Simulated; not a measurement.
# Ba3EuAl16 (Eu on 25 % of the Ba sites, one arrangement): unfolded bands

How much of the parent's band structure survives the second element in Ba3EuAl16 (Eu on 25 % of the Ba sites, one arrangement)? Spin–orbit coupling is left out of the bands unless a step names it.

Main program and level: unnamed code; DFT, PBE+U, plane-wave PAW, default files, scalar-relativistic, in the first sound run; inputs show where later runs differ.

The structure was built from a prototype and need not be the compound's stable phase.

## 1. The structure

Symmetry: Immm, No. 71, orthorhombic system. The conventional cell has a = 6.373 Å, b = 11.314 Å, c = 12.746 Å, α = 90.00°, β = 90.00°, γ = 90.00°. Eu has 16 Al at 3.46 to 3.62 Å nearest. Ba has 16 Al at 3.46 to 3.62 Å nearest. Nearest to Ba lie 16 Al at 3.46 to 3.62 Å. Al has 5 Al at 2.69 to 2.71 Å and 4 Ba at 3.46 Å nearest. Nearest to Al lie 5 Al at 2.69 to 2.71 Å and 3 Ba at 3.46 Å and 1 Eu at 3.46 Å. Nearest to Al lie 5 Al at 2.69 to 2.71 Å and 2 Ba at 3.46 Å and 2 Eu at 3.46 Å. It derives from BaAl4. How the cell was made: substitutional alloy; site: Ba; solute: Eu; fraction 0.25; sites picked by the rule 'layered', which a small cell need not show; lattice typed at the start. Farther neighbours are not listed.

## 2. Relaxation

Atoms near a foreign or missing neighbour move off the ideal sites, so they are relaxed first.

File input.yaml:

```yaml
crystal:
  lattice:
    - [4.5064342557, -4.5064342557, 0.0]
    - [-2.2532171278, -6.7596513835, 5.6571461637]
    - [-6.7596513835, -2.2532171278, -5.6571461637]
  atoms:
    - { symbol: Eu, position: [0.5, 0.75, 0.75], spin: 7.0 }
    - { symbol: Ba, position: [0.0, 0.5, 0.5] }
    - { symbol: Ba, position: [0.5, 0.25, 0.25] }
    - { symbol: Ba, position: [0.0, 0.0, 0.0] }
    - { symbol: Al, position: [0.88006012, 0.36993988, 0.13006012] }
    - { symbol: Al, position: [0.38006012, 0.11993988, 0.88006012] }
    - { symbol: Al, position: [0.88006012, 0.86993988, 0.63006012] }
    - { symbol: Al, position: [0.38006012, 0.61993988, 0.38006012] }
    - { symbol: Al, position: [0.11993988, 0.13006012, 0.36993988] }
    - { symbol: Al, position: [0.61993988, 0.88006012, 0.11993988] }
    - { symbol: Al, position: [0.11993988, 0.63006012, 0.86993988] }
    - { symbol: Al, position: [0.61993988, 0.38006012, 0.61993988] }
    - { symbol: Al, position: [0.0, 0.875, 0.375] }
    - { symbol: Al, position: [0.5, 0.625, 0.125] }
    - { symbol: Al, position: [0.0, 0.375, 0.875] }
    - { symbol: Al, position: [0.5, 0.125, 0.625] }
    - { symbol: Al, position: [0.5, 0.875, 0.375] }
    - { symbol: Al, position: [0.0, 0.625, 0.125] }
    - { symbol: Al, position: [0.5, 0.375, 0.875] }
    - { symbol: Al, position: [0.0, 0.125, 0.625] }
magnetization:
  spin_polarized: true
kpoints:
  mp_grid: { grid: [6, 6, 6] }
scf:
  occupations: { method: fermi_dirac, width: 0.05 }
  n_extra_bands: 22
hamiltonian:
  xc: pbe
  pseudopotentials: { kind: paw }
  hubbard: [{ species: Eu, l: f, u_eff: 6 }]
output:
  forces: true
relax:
  f_tol: 0.04
  max_steps: 40
```

Launch:

```
dft run input.yaml --threads 8 --pin off --max-ram 12288MiB --backend cpu --events-out ev --progress --plain --runs-dir out
```

Numbers of over 12 decimals in the logs are rounded to 6 here.

What it wrote:

```text
Warning: the band count 70 (scf.n_extra_bands) hosts the net moment |M| = 7.0000 μB (N_el = 95) but caps the reachable moment at 2·n_bands − N_el = 45.0000 μB, below the 71 bands that the automatic rule leaves for it — a moment growing past the seed, or the majority channel's smearing tail, pins there with fewer empty majority states than that count leaves; raise or omit scf.n_extra_bands unless the cap is intended
Eu: projections on atomic orbitals take those of the free atom [Kr 4d10] 4f7 5s2 5p6 5d0 6s2, of charge +0.00 (hamiltonian.pseudopotentials.projection_atoms); the dataset's partial waves leave at most 1.0e-3 of an orbital's norm unspanned inside its sphere
Ba: projections on atomic orbitals take those of the free atom [Kr 4d10] 5s2 5p6 6s2, of charge +0.00 (hamiltonian.pseudopotentials.projection_atoms); the dataset's partial waves leave at most 9.7e-6 of an orbital's norm unspanned inside its sphere
Al: projections on atomic orbitals take those of the free atom [Ne] 3s2 3p1, of charge +0.00 (hamiltonian.pseudopotentials.projection_atoms); the dataset's partial waves leave at most 3.3e-8 of an orbital's norm unspanned inside its sphere
scf.n_extra_bands = 22 over 48 filled bands (N_el = 95.0): the run solves 70 bands
Engine: dft, x86_64-unknown-linux-gnu
Pseudopotentials: kind: paw
Pseudopotential: Eu, paw, valence charge 17, recommended cutoff 420 eV (normal), Eu.paw
Pseudopotential: Ba, paw, valence charge 10, recommended cutoff 420 eV (normal), Ba.paw
Pseudopotential: Al, paw, valence charge 3, recommended cutoff 420 eV (normal), Al.paw
Functional definition: PBE
  parameter kappa = 0.804
  parameter beta = 0.066725
  exchange = pbe_x(kappa = kappa, mu = beta*pi^2/3)
  correlation = pbe_c(beta = beta)
Crystal: 20 atoms, lattice volume = 459.540 Å³
Basis set: ecut = 420 eV, 8977 PW (Γ), exchange–correlation on 90×128×128 points (8 copies of the dense FFT grid, shifted against one another)
Bands: 70, of which v1, the nominal top of the filled ones, is band 48 counted from 1 (47 counted from 0)
Symmetry: 8 space group operations
Space group: Immm (ITA 71), of the structure as read, at distance tolerance 7.7e-5 Å
Magnetic group: BNS 71.533 (UNI 631), of the structure as read, at distance tolerance 7.7e-5 Å
k-points: 46 of 216
Non-local potential: Eu, projectors of the file, l = 0: 3, l = 1: 2, l = 2: 2, l = 3: 3
Non-local potential: Ba, projectors of the file, l = 0: 3, l = 1: 2, l = 2: 2, l = 3: 2
Non-local potential: Al, projectors of the file, l = 0: 2, l = 1: 2, l = 2: 1
PAW form: soft (Blöchl's): semilocal exchange-correlation on the pseudo side does not see the compensation charge
PAW one-centre angular grid: Eu, 590 points (default); XC on 64 Gauss nodes
PAW one-centre angular grid: Ba, 194 points (default); XC on 64 Gauss nodes
PAW one-centre angular grid: Al, 110 points (default); XC on 64 Gauss nodes
Initial density: superposition of atomic densities (chi_scale 0.1, normalization cell, long waves kept (reshape's long-wave potential 0.08 eV rms))
Starting moments: Σ|m| = 7 μB on 1 of 20 sites
Initial wavefunctions: pseudopotential atomic-orbital guess
Functional: x = pbe(κ = 0.804, μ = 0.219515), c = pbe(β = 0.066725)
SCF iter   1: F=—  HF=-35219.261627 eV  |F-HF|=—  |Δ(HF+E_count)|=         —  Δρ=8.64e-2 (↑8.64e-2 ↓7.53e-2)  dr2=1.08e1  dr2_m=2.69e1  M=7.126 μB ∫|m|=7.405 μB  β_m=1.00  ethr=3.10e-3  ⟨swp⟩=11.9  Hψ=42442  notcnv=0  defer=62
preconditioner: auto → Kerker (q_TF=auto, 2.098 Å⁻¹)  [metal: Δε(μ)=0.001 eV  Ē_g=8.105 eV  σ=0.050 eV  W_gap=0.01  n_scr=64 (ndim 8)  ℏωp=15.9 eV  f_vac=0.000  D(μ)=5.57/eV (n_scr^D=16)]
spin=Collinear: Kerker preconditioning applied to the charge; magnetization (m = ρ↑ − ρ↓) channel mixes plain (no charge-response kernel on spin).
SCF iter   2: F=—  HF=-35212.186393 eV  |F-HF|=—  |Δ(HF+E_count)|=    7.08e0  Δρ=1.39e-2 (↑1.39e-2 ↓1.14e-2)  dr2=6.96e0  dr2_m=2.88e-1  M=7.028 μB ∫|m|=7.318 μB  β_m=1.00  ethr=3.10e-3  ⟨swp⟩=3.5  Hψ=15932  notcnv=0  defer=849
SCF iter   3: F=—  HF=-35213.136780 eV  |F-HF|=—  |Δ(HF+E_count)|=   9.50e-1  Δρ=2.17e-3 (↑2.17e-3 ↓2.10e-3)  dr2=2.26e-1  dr2_m=2.02e-3  M=7.037 μB ∫|m|=7.357 μB  β_m=1.00  ethr=3.10e-3  ⟨swp⟩=4.4  Hψ=10833  notcnv=0  defer=853
SCF iter   4: F=—  HF=-35216.482039 eV  |F-HF|=—  |Δ(HF+E_count)|=    3.35e0  Δρ=2.35e-3 (↑1.69e-3 ↓2.35e-3)  dr2=6.99e-2  dr2_m=1.85e-3  M=7.049 μB ∫|m|=7.372 μB  β_m=1.00  ethr=2.37e-4  ⟨swp⟩=3.9  Hψ=14107  notcnv=0  defer=901
SCF iter   5: F=—  HF=-35218.433733 eV  |F-HF|=—  |Δ(HF+E_count)|=    1.95e0  Δρ=1.60e-3 (↑1.06e-3 ↓1.60e-3)  dr2=1.62e-2  dr2_m=4.80e-3  M=7.042 μB ∫|m|=7.355 μB  β_m=1.00  ethr=7.36e-5  ⟨swp⟩=2.5  Hψ=11431  notcnv=0  defer=896
SCF iter   6: F=—  HF=-35219.201834 eV  |F-HF|=—  |Δ(HF+E_count)|=   7.68e-1  Δρ=1.29e-3 (↑1.29e-3 ↓4.19e-4)  dr2=5.33e-3  dr2_m=2.77e-3  M=7.044 μB ∫|m|=7.355 μB  β_m=0.30  ethr=1.70e-5  ⟨swp⟩=2.5  Hψ=12514  notcnv=0  defer=891
Mixer restart at iter 6: flushing history
spin-set hold released at iteration 6 (site moments contracting): the magnetisation degrees of freedom join the quasi-Newton model from the next iteration; the mixer history was flushed
SCF iter   7: F=—  HF=-35219.564945 eV  |F-HF|=—  |Δ(HF+E_count)|=   3.63e-1  Δρ=6.72e-4 (↑5.91e-4 ↓6.72e-4)  dr2=7.57e-4  dr2_m=1.54e-3  M=7.047 μB ∫|m|=7.356 μB  β_m=0.65  ethr=5.61e-6  ⟨swp⟩=2.0  Hψ=10550  notcnv=0  defer=891
SCF iter   8: F=—  HF=-35219.906472 eV  |F-HF|=—  |Δ(HF+E_count)|=   3.42e-1  Δρ=2.48e-3 (↑2.48e-3 ↓2.22e-4)  dr2=2.04e-2  dr2_m=7.58e-3  M=7.039 μB ∫|m|=7.341 μB  β_m=0.50  ethr=7.97e-7  ⟨swp⟩=3.5  Hψ=16442  notcnv=0  defer=891
SCF iter   9: F=—  HF=-35219.896820 eV  |F-HF|=—  |Δ(HF+E_count)|=   9.65e-3  Δρ=4.57e-4 (↑4.57e-4 ↓3.07e-4)  dr2=1.41e-4  dr2_m=6.08e-4  M=7.047 μB ∫|m|=7.352 μB  β_m=0.75  ethr=7.97e-7  ⟨swp⟩=2.7  Hψ=12148  notcnv=0  defer=886
SCF iter  10: F=—  HF=-35219.897301 eV  |F-HF|=—  |Δ(HF+E_count)|=   4.81e-4  Δρ=1.26e-4 (↑1.26e-4 ↓7.48e-5)  dr2=2.55e-5  dr2_m=4.14e-5  M=7.047 μB ∫|m|=7.353 μB  β_m=0.88  ethr=1.48e-7  ⟨swp⟩=2.0  Hψ=10365  notcnv=0  defer=886
SCF iter  11: F=-35219.897311 eV  HF=-35219.897311 eV  |F-HF|=3.79e-7  |Δ(HF+E_count)|=   1.00e-5  Δρ=6.17e-6 (↑3.57e-6 ↓6.17e-6)  dr2=9.36e-7  dr2_m=1.72e-8  M=7.048 μB ∫|m|=7.354 μB  ethr=2.69e-8  ⟨swp⟩=4.1  Hψ=18894  notcnv=0
SCF 1 converged in 11 iterations: F = -35219.897311 eV  dr2 = 9.36e-7
  greatest PAW one-centre occupation: 1.000 electrons in one spin orbital (limit 2), on the Eu atom at site 0 (counted from 0), in its partial waves of l = 0
[...]
SCF iter   4: F=—  HF=-35216.523952 eV  |F-HF|=—  |Δ(HF+E_count)|=    3.35e0  Δρ=2.34e-3 (↑1.70e-3 ↓2.34e-3)  dr2=7.06e-2  dr2_m=1.85e-3  M=7.055 μB ∫|m|=7.381 μB  β_m=1.00  ethr=2.18e-4  ⟨swp⟩=4.1  Hψ=14103  notcnv=0  defer=883
SCF iter   5: F=—  HF=-35218.474571 eV  |F-HF|=—  |Δ(HF+E_count)|=    1.95e0  Δρ=1.58e-3 (↑1.11e-3 ↓1.58e-3)  dr2=1.54e-2  dr2_m=5.11e-3  M=7.047 μB ∫|m|=7.363 μB  β_m=1.00  ethr=7.43e-5  ⟨swp⟩=2.5  Hψ=11455  notcnv=0  defer=887
SCF iter   6: F=—  HF=-35219.242988 eV  |F-HF|=—  |Δ(HF+E_count)|=   7.68e-1  Δρ=1.23e-3 (↑1.23e-3 ↓4.17e-4)  dr2=4.78e-3  dr2_m=2.57e-3  M=7.050 μB ∫|m|=7.362 μB  β_m=0.30  ethr=1.62e-5  ⟨swp⟩=2.5  Hψ=12018  notcnv=0  defer=883
Mixer restart at iter 6: flushing history
spin-set hold released at iteration 6 (site moments contracting): the magnetisation degrees of freedom join the quasi-Newton model from the next iteration; the mixer history was flushed
SCF iter   7: F=—  HF=-35219.605404 eV  |F-HF|=—  |Δ(HF+E_count)|=   3.62e-1  Δρ=6.71e-4 (↑5.59e-4 ↓6.71e-4)  dr2=7.36e-4  dr2_m=1.45e-3  M=7.053 μB ∫|m|=7.364 μB  β_m=0.65  ethr=5.03e-6  ⟨swp⟩=2.5  Hψ=10474  notcnv=0  defer=883
SCF iter   8: F=—  HF=-35219.945856 eV  |F-HF|=—  |Δ(HF+E_count)|=   3.40e-1  Δρ=2.49e-3 (↑2.49e-3 ↓2.23e-4)  dr2=2.06e-2  dr2_m=7.62e-3  M=7.043 μB ∫|m|=7.348 μB  β_m=0.50  ethr=7.74e-7  ⟨swp⟩=3.5  Hψ=16287  notcnv=0  defer=884
SCF iter   9: F=—  HF=-35219.936319 eV  |F-HF|=—  |Δ(HF+E_count)|=   9.54e-3  Δρ=4.61e-4 (↑4.61e-4 ↓3.08e-4)  dr2=1.46e-4  dr2_m=6.18e-4  M=7.052 μB ∫|m|=7.359 μB  β_m=0.75  ethr=7.74e-7  ⟨swp⟩=2.6  Hψ=12150  notcnv=0  defer=884
SCF iter  10: F=—  HF=-35219.936805 eV  |F-HF|=—  |Δ(HF+E_count)|=   4.86e-4  Δρ=1.30e-4 (↑1.30e-4 ↓7.50e-5)  dr2=2.79e-5  dr2_m=4.30e-5  M=7.052 μB ∫|m|=7.360 μB  β_m=0.88  ethr=1.54e-7  ⟨swp⟩=2.0  Hψ=10397  notcnv=0  defer=884
SCF iter  11: F=—  HF=-35219.936734 eV  |F-HF|=—  |Δ(HF+E_count)|=   7.06e-5  Δρ=6.27e-6 (↑3.69e-6 ↓6.27e-6)  dr2=9.76e-7  dr2_m=1.69e-8  M=7.053 μB ∫|m|=7.360 μB  β_m=0.94  ethr=2.94e-8  ⟨swp⟩=2.0  Hψ=8595  notcnv=0  defer=884
iter 12 met the thresholds in force, and the SCF goes on: an eigenvalue changes by 0.59 meV, over its tolerance of 0.50 meV (output.eigenvalues, Limitations)
SCF iter  12: F=-35219.936734 eV  HF=-35219.936734 eV  |F-HF|=5.86e-9  |Δ(HF+E_count)|=   1.35e-7  Δρ=3.43e-6 (↑3.43e-6 ↓9.13e-7)  dr2=5.00e-8  dr2_m=1.25e-8  M=7.053 μB ∫|m|=7.361 μB  β_m=0.92  ethr=1.05e-10  ⟨swp⟩=2.7  Hψ=20719  notcnv=0
SCF iter  13: F=-35219.936734 eV  HF=-35219.936734 eV  |F-HF|=3.49e-9  |Δ(HF+E_count)|=   1.77e-8  Δρ=6.67e-7 (↑6.67e-7 ↓5.35e-7)  dr2=9.42e-9  dr2_m=1.49e-10  M=7.053 μB ∫|m|=7.361 μB  ethr=5.26e-11  ⟨swp⟩=1.2  Hψ=16076  notcnv=0
SCF 1 converged in 13 iterations: F = -35219.936734 eV  dr2 = 9.42e-9
WARN: a single-point calculation of the run's input, under the relaxation's own `scf.mixing.negative_modes` where the relaxation goes by `scf.lower_state_search: light` itself or types `scf.max_iter`, was made at the relaxed geometry, from the atoms, in 13 SCF iterations in all. It converged -0.0 meV from the relaxation's final energy, with moments (6.96, 0.00, 0.00, 0.00, 0.00, 0.00, -0.01, 0.00, 0.00, 0.00, -0.01, 0.00, 0.00, 0.00, 0.00, 0.00, 0.00, 0.00, 0.00, 0.00 Bohr magnetons, atom by atom), which does not count as lower, and the relaxation's result stands. No further magnetic order was relaxed to its end, and one can end lower (see `relax.adjacent_minimum`). [rest of the remark cut]
SCF converged after 6 iterations
Magnetization: 7.0529 μB (51.0264 up, 43.9736 down)
Absolute magnetization: 7.3623 μB (∫|ρ↑−ρ↓|, with the PAW one-centre terms)
Spin contamination: 0.1416 ħ² per cell (⟨S²⟩ above its minimum at these occupations)
Per-site moments (μB) at R_I (Å): [(6.956697, 1.413853), (-0.000552758, 1.421991), (-0.000233994, 1.425830), (-0.000552758, 1.421991), (-0.00110783, 1.104952), (-0.00414583, 1.098697), (-0.00577742, 1.091496), (-0.00414583, 1.098697), (-0.00110783, 1.104952), (-0.00414583, 1.098697), (-0.00577742, 1.091496), (-0.00414583, 1.098697), (-0.00413611, 1.109862), (-0.00413611, 1.109862), (-0.00413611, 1.109862), (-0.00413611, 1.109862), (-0.00413611, 1.109862), (-0.00413611, 1.109862), (-0.00413611, 1.109862), (-0.00413611, 1.109862)]
Free energy (F): -35219.936734 eV
Harris-Foulkes:  -35219.936734 eV  (|F-HF|=1.65e-8)
Internal energy: -35219.890795 eV  (E = F + TS)
E sigma→0 (E₀):  -35219.913765 eV
Entropy (-TS):   -0.045939 eV (-2.297 meV/atom)
Fermi energy:    7.585751 eV
--- Per-component energies (eV) ---
  E_band       = -86.331681
  E_kinetic    = 1207.007969
  E_local      = -3577.915892  (includes V_loc(G=0)·N_el)
  E_nonlocal   = 820.671780
  E_hartree    = 1470.655281
  E_xc         = -1308.988878
  E_vxc        = -1062.540767  (∫ρ·V_xc dr)
  E_hubbard    = 0.132523  (on-site DFT+U / exact-exchange correction)
  E_vhub       = -20.650903  (the Hubbard potential's part of the band-sum identity)
  E_paw        = -29548.215663  (= ΣΔE_a)
  E_vpaw       = -394.213677  (= ΣTr[D̂ρ^β])
  E_aug_tail   = -0.000039  (compensation charges beyond the density's cutoff)
  E_ewald      = -4283.237875
  E_smearing   = -0.045939  (= −TS)
  E_closure    = 0.000000  (closes the sum)
  Σ components = -35219.936734   (vs F -35219.936734, Δ=0.00e0)
--- Forces (eV/Å), atoms counted from 1 ---
  atom   1  Eu    -0.00000000    -0.00000000     0.00000000
  atom   2  Ba    -0.00783606    -0.00783606     0.00000000
  atom   3  Ba     0.00000000    -0.00000000     0.00000000
  atom   4  Ba     0.00783606     0.00783606     0.00000000
  atom   5  Al    -0.00000000     0.00000000     0.00434399
  atom   6  Al     0.00289856     0.00289856     0.00524197
  atom   7  Al    -0.00000000     0.00000000     0.00868853
  atom   8  Al    -0.00289856    -0.00289856     0.00524197
  atom   9  Al     0.00000000    -0.00000000    -0.00434399
  atom  10  Al     0.00289856     0.00289856    -0.00524197
  atom  11  Al     0.00000000    -0.00000000    -0.00868853
  atom  12  Al    -0.00289856    -0.00289856    -0.00524197
  atom  13  Al    -0.00140558     0.00038348    -0.00087238
  atom  14  Al    -0.00038348     0.00140558     0.00087238
  atom  15  Al     0.00038348    -0.00140558     0.00087238
  atom  16  Al     0.00140558    -0.00038348    -0.00087238
  atom  17  Al     0.00038348    -0.00140558    -0.00087238
  atom  18  Al     0.00140558    -0.00038348     0.00087238
  atom  19  Al    -0.00140558     0.00038348     0.00087238
  atom  20  Al    -0.00038348     0.00140558    -0.00087238
  max |Σ_I F_I| component: 3.90e-18 eV/Å
--- Relaxed structure (3 steps of the walk, 3 accepted, 0 SCFs on fresh bases) ---
  F+E_penalty+E_count = -35219.93673429 eV   max|allowed force component| = 8.689e-3 eV/Å
  atoms:
    - { symbol: Eu, position: [0.500000, 0.75, 0.75] }
    - { symbol: Ba, position: [0, 0.500257, 0.500257] }
    - { symbol: Ba, position: [0.500000, 0.250000, 0.250000] }
    - { symbol: Ba, position: [2.4517755185508488e-19, -0.000256606, -0.000256606] }
    - { symbol: Al, position: [0.881624, 0.368376, 0.131624] }
    - { symbol: Al, position: [0.382295, 0.115484, 0.880073] }
    - { symbol: Al, position: [0.883066, 0.866934, 0.633066] }
    - { symbol: Al, position: [0.382295, 0.619927, 0.384516] }
    - { symbol: Al, position: [0.118376, 0.131624, 0.368376] }
    - { symbol: Al, position: [0.617705, 0.880073, 0.115484] }
    - { symbol: Al, position: [0.116934, 0.633066, 0.866934] }
    - { symbol: Al, position: [0.617705, 0.384516, 0.619927] }
    - { symbol: Al, position: [0.000297624, 0.875162, 0.375972] }
    - { symbol: Al, position: [0.499487, 0.624838, 0.124028] }
    - { symbol: Al, position: [-0.000297624, 0.375972, 0.875162] }
    - { symbol: Al, position: [0.500513, 0.124028, 0.624838] }
    - { symbol: Al, position: [0.500513, 0.875162, 0.375972] }
    - { symbol: Al, position: [-0.000297624, 0.624838, 0.124028] }
    - { symbol: Al, position: [0.499487, 0.375972, 0.875162] }
    - { symbol: Al, position: [0.000297624, 0.124028, 0.624838] }
```

Elapsed: 2 min, on 8 threads of AMD EPYC 7B13 (Zen 3), shared host; peak memory 4.2 GiB.

Step by step:

| step | energy less that of the first step (eV) | largest force component (eV/Å) |
| --- | --- | --- |
| 1 | 0.0000 | 0.3263 |
| 2 | -0.0354 | 0.1397 |
| 3 | -0.0394 | 0.0087 |
| 3 | -0.0394 | 0.0087 |

The run keeps the 8 symmetry operations that it works with, so distortions that break them were not tested.

The atoms that moved most (Å):

| atom | dx | dy | dz | length |
| --- | --- | --- | --- | --- |
| Al12 | -0.020 | -0.020 | 0.025 | 0.038 |
| Al8 | -0.020 | -0.020 | -0.025 | 0.038 |
| Al6 | 0.020 | 0.020 | -0.025 | 0.038 |
| Al10 | 0.020 | 0.020 | 0.025 | 0.038 |
| Al7 | 0.000 | 0.000 | -0.034 | 0.034 |
| Al11 | 0.000 | 0.000 | 0.034 | 0.034 |
| Al9 | 0.000 | 0.000 | 0.018 | 0.018 |
| Al5 | 0.000 | 0.000 | -0.018 | 0.018 |

The relaxed structure:

```cif
data_structure
_symmetry_space_group_name_H-M 'P 1'
_symmetry_Int_Tables_number 1
_cell_length_a 6.3731
_cell_length_b 9.0980
_cell_length_c 9.0980
_cell_angle_alpha 91.067
_cell_angle_beta 110.502
_cell_angle_gamma 69.498
_cell_volume 459.54
loop_
_atom_site_label
_atom_site_type_symbol
_atom_site_fract_x
_atom_site_fract_y
_atom_site_fract_z
_atom_site_occupancy
Eu1 Eu 0.50000 0.75000 0.75000 1
Ba2 Ba 0.00000 0.50026 0.50026 1
Ba3 Ba 0.50000 0.25000 0.25000 1
Ba4 Ba 0.00000 0.99974 0.99974 1
Al5 Al 0.88162 0.36838 0.13162 1
Al6 Al 0.38229 0.11548 0.88007 1
Al7 Al 0.88307 0.86693 0.63307 1
Al8 Al 0.38229 0.61993 0.38452 1
Al9 Al 0.11838 0.13162 0.36838 1
Al10 Al 0.61771 0.88007 0.11548 1
Al11 Al 0.11693 0.63307 0.86693 1
Al12 Al 0.61771 0.38452 0.61993 1
Al13 Al 0.00030 0.87516 0.37597 1
Al14 Al 0.49949 0.62484 0.12403 1
Al15 Al 0.99970 0.37597 0.87516 1
Al16 Al 0.50051 0.12403 0.62484 1
Al17 Al 0.50051 0.87516 0.37597 1
Al18 Al 0.99970 0.62484 0.12403 1
Al19 Al 0.49949 0.37597 0.87516 1
Al20 Al 0.00030 0.12403 0.62484 1
```

Numbers from this step:

```yaml
free_energy: -35219.9367 eV
energy_at_zero_smearing: -35219.9138 eV
smearing_term_ts: 0.04594 eV
fermi_energy: 7.586 eV
magnetization: 7.053 μB
absolute_magnetization: 7.362 μB
symmetry_operations: 8
```

The relaxation ends 2.0 meV an atom lower, with a largest force component of 0.0087 eV/Å.

(Continued in part 2 of 3.)

[Logs are printed without paths, hosts, clocks, repeated set-up lines and the standing remarks that a program may print on its own settings, such as how far it seeks lower states.]

[Hosts, paths, dates, database ids (printed as entryN), source tags and the programs' standing remarks are cut or masked in the printed files.]

[Maps of the electrostatic potential energy from the program leave out the sawtooth potential of an applied field or a dipole correction, so their vacuum need not be flat; work functions include it.]
